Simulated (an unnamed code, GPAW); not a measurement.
# butane-1,4-diamine between two Pd chains: relaxation, then transmission at several levels, part 2 of 4

How well does butane-1,4-diamine between two Pd chains conduct once its atoms have relaxed, and how much do cheaper levels lose?

GPAW 26.7.0 and the unnamed code; unnamed-code plane waves; relaxation of the junction with the lead ends held; PAW set soft_1 (the session's first sound run).

So far. Step 2 (Relaxation): The relaxation lowered the energy of the cell by 0.825 eV.

## (3) Plane-wave reference (PBE)

Plane waves give the reference curve, free of the bias of atom-centred orbitals.

This step: unnamed-code plane waves; Landauer transmission by layers, zero bias; PAW set soft_1 (unnamed code).

Contents of input.yaml:

```yaml
crystal:
  lattice:
    - [9.2481924534, 0.0, 0.0]
    - [0.0, 9.0, 0.0]
    - [0.0, 0.0, 47.3284022082]
  atoms:
    - { symbol: Pd, position: [0.5, 0.5, 0.0264112022] }
    - { symbol: Pd, position: [0.5, 0.5, 0.0792336066] }
    - { symbol: Pd, position: [0.5, 0.5, 0.1320560109] }
    - { symbol: Pd, position: [0.5, 0.5, 0.1848784153] }
    - { symbol: Pd, position: [0.5, 0.5, 0.2377008197] }
    - { symbol: Pd, position: [0.5, 0.5, 0.2905232241] }
    - { symbol: Pd, position: [0.3985090406, 0.4865039492, 0.339063859] }
    - { symbol: Pd, position: [0.4999567279, 0.497206475, 0.3885828378] }
    - { symbol: "N", position: [0.4312221101, 0.4971331322, 0.4332797806] }
    - { symbol: H, position: [0.3643728114, 0.5877232257, 0.4339273913] }
    - { symbol: H, position: [0.3652799979, 0.4058489142, 0.4339575512] }
    - { symbol: H, position: [0.5983782337, 0.5959960015, 0.4565973905] }
    - { symbol: H, position: [0.5991150117, 0.4000742572, 0.4566679219] }
    - { symbol: C, position: [0.5284257098, 0.4977713509, 0.458377343] }
    - { symbol: C, position: [0.4492424892, 0.4977776462, 0.4870939885] }
    - { symbol: H, position: [0.3780405125, 0.5959433376, 0.4881728237] }
    - { symbol: H, position: [0.377814514, 0.3997801776, 0.4881457016] }
    - { symbol: H, position: [0.6222911039, 0.3991217619, 0.5118146396] }
    - { symbol: H, position: [0.6230356546, 0.5952824304, 0.5117975282] }
    - { symbol: C, position: [0.5513480272, 0.4974904547, 0.5128679642] }
    - { symbol: C, position: [0.4720805632, 0.4978672982, 0.5415734214] }
    - { symbol: H, position: [0.4008801986, 0.4005554037, 0.5432657414] }
    - { symbol: H, position: [0.402631597, 0.5964690882, 0.5433505139] }
    - { symbol: H, position: [0.6345788877, 0.4049473205, 0.5660254554] }
    - { symbol: H, position: [0.6365119501, 0.5868368017, 0.5660603099] }
    - { symbol: "N", position: [0.5691709303, 0.4966339283, 0.5666901376] }
    - { symbol: Pd, position: [0.5002456247, 0.4970915294, 0.6113645561] }
    - { symbol: Pd, position: [0.6011425994, 0.4852774981, 0.6609189572] }
    - { symbol: Pd, position: [0.5, 0.5, 0.7094767759] }
    - { symbol: Pd, position: [0.5, 0.5, 0.7622991803] }
    - { symbol: Pd, position: [0.5, 0.5, 0.8151215847] }
    - { symbol: Pd, position: [0.5, 0.5, 0.8679439891] }
    - { symbol: Pd, position: [0.5, 0.5, 0.9207663934] }
    - { symbol: Pd, position: [0.5, 0.5, 0.9735887978] }
kpoints:
  mp_grid: { grid: [1, 1, 2] }
hamiltonian:
  xc: pbe
  pseudopotentials: { kind: paw, paw: { folder: soft_1 } }
scf:
  occupations: { method: fermi_dirac, width: 0.1 }
output:
  transmission:
    leads: [[0, 1]]
    e_range: [-2, 2]
    de: 0.025
    kmesh: [1, 1]
    reduced_basis: true
  write_potential: true
  write_density: true
  volumetric_format: npy
```

Command:

```console
dft run input.yaml --threads 4 --pin off --max-ram 8192MiB --backend cpu --events-out ev --progress --plain --runs-dir out
```

Numbers of over 12 decimals in the logs are rounded to 6 here.

The program printed:

```text
[...]
Crystal: 34 atoms, lattice volume = 3939.320 Å³
Basis set: ecut = 420 eV, 77027 PW (Γ)
Bands: 197, of which v1, the nominal top of the filled ones, is band 163 counted from 1 (162 counted from 0)
Symmetry: 1 space group operations
[...]
k-points: 2
[...]
SCF iter   1: F=—  HF=-113517.243679 eV  |F-HF|=—  |Δ(HF+E_count)|=         —  Δρ=4.80e-2  dr2=1.19e2  ethr=3.10e-3  ⟨swp⟩=13.5  Hψ=2144  notcnv=0
[...]
SCF iter  16: F=-113493.046733 eV  HF=-113493.046733 eV  |F-HF|=7.82e-8  |Δ(HF+E_count)|=   1.66e-9  Δρ=1.12e-6  dr2=9.77e-8  ethr=3.07e-11  ⟨swp⟩=22.5  Hψ=1910  notcnv=0
[...]
SCF 1 converged in 16 iterations: F = -113493.046733 eV  dr2 = 9.77e-8
[...]
transmission: 60 of 360 steps passed
transmission: 120 of 360 steps passed
[...]
transmission: 360 of 360 steps passed
WARN: The output density's exchange-correlation potential varies sharply where the density is thin. Do not read a vacuum level from v_tot or v_xc, or from such a field of the output density. On a cell that repeats whose density bears no net charge and no dipole along the vacuum's axis use v_es (v_loc + v_h of the components); under efield.dipole_correction with no amplitude use v_es + v_field, which holds any externa [...]
SCF converged after 16 iterations
Free energy (F): -113493.046733 eV
[...]
Internal energy: -113491.380964 eV  (E = F + TS)
E sigma→0 (E₀):  -113492.213849 eV
Entropy (-TS):   -1.665769 eV (-48.993 meV/atom)
Fermi energy:    -3.078522 eV
[...]
--- Band table (eV) ---
  k-point 0: bands = [... 159 lower, -3.2007, -3.1769, -3.1604, -3.0755, -3.0754, -3.0432, -2.9800, -2.9728, ... 30 higher]
  k-point 1: bands = [... 159 lower, -3.2009, -3.1773, -3.1702, -3.0756, -3.0752, -3.0433, -2.9768, -2.9712, ... 30 higher]
--- Transmission ---
  basis      : 733 plane waves across, 60 finite elements along
  points     : 1, standing for a mesh of 1 x 1
  filling    : by the input's occupations and mesh, since the crystals that have channels conduct as metals do. If one of these is a semiconductor, that mesh has misplaced its level
  energies   : 161 from -2.000000 to 2.000000 eV about the Fermi level, 0.025000 eV apart; the leads are filled to 0.000000 eV, and channels, transmission and decay are at 0.000000 eV
  crystal 0  : Pd1, at the sites [0, 1], period 2.5000 Å, over 30.00 Å; its Hamiltonian steps by up to 2.0 meV
    offset         : up to 0.0000 Å between an atom of the period and one for which it stands
    filled         : 10.9 meV under the level at which it is neutral
    channels       : 4.000000e0 a spin
    conductance    : 3.7129e14 S/m² at 300 K; may be off by some 0.0 % by where its bands' edges are placed, 0.1 % from the distance to neutral
  junction   : crystal 0 to crystal 0, 0.70 to 45.53 Å
    transmission   : 7.015298e-3 a spin
    error estimate : 1.544654e-6 a spin from the reduction of the transverse basis, at the most 3.417237e-5 at -1.175000 eV
    conductance    : 6.6589e11 S/m² at 300 K (6.6567e11 on every other energy)
    error estimate : 0.0 % from the energy spacing and 0.1 % from band edges of the leads and from resonances (wavevectors taken as independent; lower de), 0.0 % from the reduction of the transverse basis, 0.9 % from the steps of its leads' Hamiltonians or their offsets (lay more layers), 2.5 % from the distance to neutral
    resistance     : 1.4991e0 Ω µm² beyond half of each lead's own
```

Run time: 5.5 min. Hardware: 4 threads of Arm Neoverse V1, shared host; peak memory 6.8 GiB.

Numbers from this step:

- lead level: 0 eV from the Fermi level
- transmission at the Fermi level (one spin): 0.007015
- open channels of the lead at the Fermi level (one spin): 4
- step of the potential along the lead: 2 meV
- offset of the lead: 0 Å
- filling of the lead less its bulk value, in size: 10.9 meV
- conductance: 0.007153 G₀

One spin. Transmission, zone mean against energy, zero at the Fermi level:

| energy (eV) | transmission, zone mean |
| --- | --- |
| -2.000 | 7.5e-4 |
| -1.900 | 8.4e-4 |
| -1.800 | 0.00103 |
| -1.700 | 0.00139 |
| -1.600 | 0.00215 |
| -1.500 | 0.00378 |
| -1.400 | 0.00760 |
| -1.300 | 0.0160 |
| -1.200 | 0.0260 |
| -1.100 | 0.00967 |
| -1.000 | 0.00478 |
| -0.900 | 0.00226 |
| -0.800 | 0.00400 |
| -0.700 | 0.0114 |
| -0.600 | 0.0139 |
| -0.525 | 0.0155 |
| -0.500 | 0.0111 |
| -0.400 | 0.0102 |
| -0.300 | 0.0133 |
| -0.200 | 0.00713 |
| -0.100 | 0.00606 |
| 0.000 | 0.00702 |
| 0.100 | 0.00938 |
| 0.200 | 0.00768 |
| 0.300 | 0.00559 |
| 0.400 | 0.00453 |
| 0.500 | 0.00391 |
| 0.600 | 0.00351 |
| 0.700 | 0.00326 |
| 0.800 | 0.00310 |
| 0.900 | 0.00299 |
| 1.000 | 0.00291 |
| 1.100 | 0.00285 |
| 1.200 | 0.00279 |
| 1.300 | 0.00273 |
| 1.400 | 0.00262 |
| 1.500 | 0.00241 |
| 1.600 | 0.00200 |
| 1.700 | 0.00120 |
| 1.800 | 8.9e-5 |
| 1.900 | 0.00398 |
| 2.000 | 0.119 |

One spin. Open channels, zone mean against energy, zero at the Fermi level:

| energy (eV) | open channels, zone mean |
| --- | --- |
| -2.000 | 3 |
| -1.900 | 3 |
| -1.800 | 3 |
| -1.700 | 3 |
| -1.600 | 3 |
| -1.500 | 3 |
| -1.400 | 3 |
| -1.300 | 3 |
| -1.200 | 3 |
| -1.100 | 5 |
| -1.000 | 5 |
| -0.900 | 5 |
| -0.800 | 5 |
| -0.700 | 5 |
| -0.600 | 5 |
| -0.500 | 4 |
| -0.400 | 4 |
| -0.300 | 4 |
| -0.200 | 4 |
| -0.100 | 4 |
| 0.000 | 4 |
| 0.100 | 4 |
| 0.200 | 1 |
| 0.300 | 1 |
| 0.400 | 1 |
| 0.500 | 1 |
| 0.600 | 1 |
| 0.700 | 1 |
| 0.800 | 1 |
| 0.900 | 1 |
| 1.000 | 1 |
| 1.100 | 1 |
| 1.200 | 1 |
| 1.300 | 1 |
| 1.400 | 1 |
| 1.500 | 1 |
| 1.600 | 1 |
| 1.700 | 1 |
| 1.800 | 1 |
| 1.900 | 1 |
| 2.000 | 1 |

Crystal 0, spin -, k parallel (0, 0); distinct values, listed up to 1.5 1/Å. Table of Im kz of the slowest decaying states by energy, zero at the Fermi level:

| energy (eV) | decay 1 (Å⁻¹) | decay 2 (Å⁻¹) | decay 3 (Å⁻¹) | decay 4 (Å⁻¹) |
| --- | --- | --- | --- | --- |
| -2.000 | 0.728 | 0.818 | 0.819 | 1.35 |
| -1.800 | 0.679 | 0.728 | 0.729 | 1.33 |
| -1.600 | 0.614 | 0.615 | 0.625 | 1.31 |
| -1.400 | 0.453 | 0.454 | 0.565 | 1.29 |
| -1.200 | 0.0769 | 0.0812 | 0.497 | 1.27 |
| -1.000 | 0.418 | 1.25 | 1.25 | 1.26 |
| -0.800 | 0.320 | 1.23 | 1.23 | 1.24 |
| -0.600 | 0.174 | 1.21 | 1.21 | 1.22 |
| -0.400 | 0.395 | 0.395 | 1.19 | 1.19 |
| -0.200 | 0.551 | 0.551 | 1.17 | 1.17 |
| 0.000 | 0.656 | 1.15 | 1.15 | 1.15 |
| 0.200 | 0.0869 | 0.0875 | 0.101 | 0.734 |
| 0.400 | 0.177 | 0.178 | 0.225 | 0.797 |
| 0.600 | 0.228 | 0.228 | 0.302 | 0.850 |
| 0.800 | 0.263 | 0.263 | 0.361 | 0.894 |
| 1.000 | 0.289 | 0.289 | 0.411 | 0.932 |
| 1.200 | 0.307 | 0.307 | 0.454 | 0.966 |
| 1.400 | 0.320 | 0.320 | 0.492 | 0.971 |
| 1.600 | 0.327 | 0.327 | 0.525 | 0.943 |
| 1.800 | 0.329 | 0.330 | 0.555 | 0.913 |
| 2.000 | 0.327 | 0.327 | 0.582 | 0.883 |

Crystal 0, spin -, k parallel (0, 0). The Re kz of states that move upwards by energy, zero at the Fermi level:

| energy (eV) | channel 1 (Å⁻¹) | channel 2 (Å⁻¹) | channel 3 (Å⁻¹) | channel 4 (Å⁻¹) | channel 5 (Å⁻¹) |
| --- | --- | --- | --- | --- | --- |
| -2.000 | -0.781 | -0.781 | 0.603 | - | - |
| -1.800 | -0.711 | -0.711 | 0.637 | - | - |
| -1.600 | -0.646 | -0.646 | 0.672 | - | - |
| -1.400 | -0.586 | -0.586 | 0.707 | - | - |
| -1.200 | -0.527 | -0.527 | 0.744 | - | - |
| -1.000 | -0.470 | -0.470 | 0.485 | 0.486 | 0.783 |
| -0.800 | -0.413 | -0.413 | 0.749 | 0.750 | 0.826 |
| -0.600 | -0.355 | -0.355 | 0.873 | 1.10 | 1.10 |
| -0.400 | -0.294 | -0.293 | 0.204 | 0.927 | - |
| -0.200 | -0.226 | -0.226 | 0.335 | 0.993 | - |
| 0.000 | -0.141 | -0.140 | 0.425 | 1.08 | - |
| 0.200 | 0.497 | - | - | - | - |
| 0.400 | 0.557 | - | - | - | - |
| 0.600 | 0.609 | - | - | - | - |
| 0.800 | 0.655 | - | - | - | - |
| 1.000 | 0.695 | - | - | - | - |
| 1.200 | 0.732 | - | - | - | - |
| 1.400 | 0.765 | - | - | - | - |
| 1.600 | 0.796 | - | - | - | - |
| 1.800 | 0.825 | - | - | - | - |
| 2.000 | 0.853 | - | - | - | - |

The electrostatic potential energy of an electron (with the applied field's), less the Fermi level, planar mean oscillates, so the rows of the table below give means over windows of 2.29 Å about each position, cut where the curve ends. Its first 14 maxima inside the range that stand out by 2 % of the span (Å: eV): 2.5: 5.04, 5.0: 5.04, 7.5: 5.04, 10.1: 5.00, 12.4: 4.95, 14.9: 4.75, 17.2: 4.42, 19.4: 3.59, 21.0: 2.21, 22.3: 2.39, 23.7: 2.12, 25.0: 2.39, 26.3: 2.21, 28.0: 3.59. Its first 14 minima: 1.2: 3.43, 3.7: 3.42, 6.2: 3.41, 8.7: 3.4, 11.2: 3.33, 13.8: 3.29, 16.1: 3.12, 18.5: 2.56, 20.6: 1.72, 21.6: 1.42, 23.1: 1.33, 24.3: 1.33, 25.7: 1.42, 26.8: 1.72.

The electrostatic potential energy of an electron (with the applied field's), less the Fermi level, planar mean by z; means over each step:

| z (Å) | electrostatic potential energy of an electron (with the applied field's), less the Fermi level, planar mean (eV) |
| --- | --- |
| 1.15 | 4.22 |
| 3.44 | 4.23 |
| 5.72 | 4.26 |
| 8.02 | 4.29 |
| 10.30 | 4.29 |
| 12.59 | 4.27 |
| 14.88 | 4.01 |
| 17.18 | 3.70 |
| 19.46 | 2.90 |
| 21.75 | 1.93 |
| 24.04 | 1.80 |
| 26.34 | 2.03 |
| 28.62 | 3.20 |
| 30.91 | 3.83 |
| 33.21 | 4.06 |
| 35.50 | 4.19 |
| 37.79 | 4.28 |
| 40.08 | 4.34 |
| 42.37 | 4.36 |
| 44.66 | 4.35 |
| 46.95 | 4.05 |

The valence density, planar mean oscillates, so the rows of the table below give means over windows of 2.37 Å about each position, cut where the curve ends. Its first 14 maxima inside the range that stand out by 2 % of the span (Å: e/Å³): 1.2: 0.208, 3.7: 0.209, 6.2: 0.210, 8.7: 0.211, 11.2: 0.211, 13.8: 0.211, 16.0: 0.208, 18.3: 0.210, 20.6: 0.0831, 21.6: 0.0686, 23.1: 0.0686, 24.3: 0.0686, 25.7: 0.0686, 26.8: 0.0831. Its first 14 minima: 2.5: 0.0144, 5.0: 0.0145, 7.5: 0.0146, 10.1: 0.0147, 12.6: 0.0147, 14.9: 0.0190, 17.2: 0.0174, 19.5: 0.0162, 21.1: 0.0531, 22.3: 0.0384, 23.7: 0.0512, 25.0: 0.0385, 26.2: 0.0530, 27.8: 0.0162.

Valence density, planar mean against z; means over each step:

| z (Å) | valence density, planar mean (e/Å³) |
| --- | --- |
| 1.19 | 0.0904 |
| 3.56 | 0.0903 |
| 5.93 | 0.0900 |
| 8.29 | 0.0895 |
| 10.67 | 0.0883 |
| 13.04 | 0.0868 |
| 15.41 | 0.0945 |
| 17.77 | 0.0929 |
| 20.14 | 0.0491 |
| 22.52 | 0.0554 |
| 24.89 | 0.0556 |
| 27.25 | 0.0501 |
| 29.62 | 0.0930 |
| 32.00 | 0.0951 |
| 34.37 | 0.0856 |
| 36.74 | 0.0874 |
| 39.11 | 0.0889 |
| 41.48 | 0.0897 |
| 43.85 | 0.0901 |
| 46.22 | 0.0980 |

T at the Fermi level is 0.00702 of 4 open channels a spin.

(Part 2 of 4 ends here.)

[Logs are printed without paths, hosts, clocks, repeated set-up lines and the standing remarks that a program may print on its own settings, such as how far it seeks lower states.]

[Hosts, paths, dates, database ids (printed as entryN), source tags and the programs' standing remarks are cut or masked in the printed files.]
